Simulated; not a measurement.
Entries from a set of simulations; values are calculated unless marked as measured.

**Ab initio melt-quench of GaGeTe5 (119 atoms)**

The cell holds 119 atoms: 17 Ga, 17 Ge and 85 Te. Its edges and angles: a = 15.922 Å, b = 15.726 Å, c = 15.424 Å, α = 88.8°, β = 91.2°, γ = 91.1°. 119 atoms (17 Ga, 17 Ge, 85 Te) packed at random in a cube at 5.55 g/cm^3 and pushed apart as soft spheres; a start for melting by ab initio MD, not an equilibrated structure.; then relaxed.

- method: Kohn-Sham DFT, PBE+D3(BJ), PAW (set soft_2, large core), plane waves
- program: unnamed code
- settings of one run: cutoff 420 eV, 1×1×1 k-mesh, Fermi-Dirac occupations, smearing width 0.05 eV, threads 32, repeats 1×1×1
- cost: 7 runs, 31 min in all on 1 × NVIDIA GB200 with 32 threads of Arm Neoverse V2, shared host (the runs of this entry)
- notes: One k-point samples the zone, so gaps and level spacings can miss the band edges. The program’s warnings: datasets by core, dispersion switch in reach and xc potential rough in thin density. Liquid at 1050 K: the slope of the later half of the mean square displacement gives diffusion coefficients of about 9.5e-5 cm²/s (Ga); over so short a run these are rough. Levels near the Fermi energy are neither full nor empty under the smearing, so no gap is quoted. The electron count is odd and the run has no spin polarisation, so levels at the top are partly filled by construction. The Brillouin zone is sampled at Γ only, in a cell whose shortest periodic width is 16 Å, which is coarse for a cell with partly filled levels. No spin–orbit coupling is included, so levels derived from the heavy atoms are approximate.
- mean temperature, second half (liquid at 1050 K): 1029 K
- temperature swing, second half (liquid at 1050 K): 90.2 K
- mean pressure, second half (liquid at 1050 K): -0.051 GPa
- slope of the conserved energy against time, by least squares (liquid at 1050 K): -0.0114 meV/atom/ps
- mean temperature, second half (held at 300 K): 296.2 K
- temperature swing, second half (held at 300 K): 17.38 K
- slope of the conserved energy against time, by least squares (held at 300 K): -0.0087 meV/atom/ps
- energy change in the relaxation (cell and atoms relaxed): -39.84 meV/atom
- r.m.s. displacement (cell and atoms relaxed): 0.296 Å
- largest displacement (cell and atoms relaxed): 0.754 Å
- free energy per atom: -4686.5491 eV/atom
- density: 5.708 g/cm³
- pressure: 0.003058 GPa
- r.m.s. force component: 0.01042 eV/Å
- wall time of the 7 DFT runs: 31 min

Melting at 1400 K: by the end of the lags followed (0.53 ps), the least mobile element has a mean square displacement of 1.3 Å², too little over such short lags to show that the memory of the start is lost. Liquid at 1050 K: by the end of the lags followed (0.58 ps), the least mobile element has a mean square displacement of 2.1 Å², too little over such short lags to show that the memory of the start is lost.

[Hosts, paths, dates, database ids (printed as entryN), source tags and the programs' standing remarks are cut or masked in the printed files.]
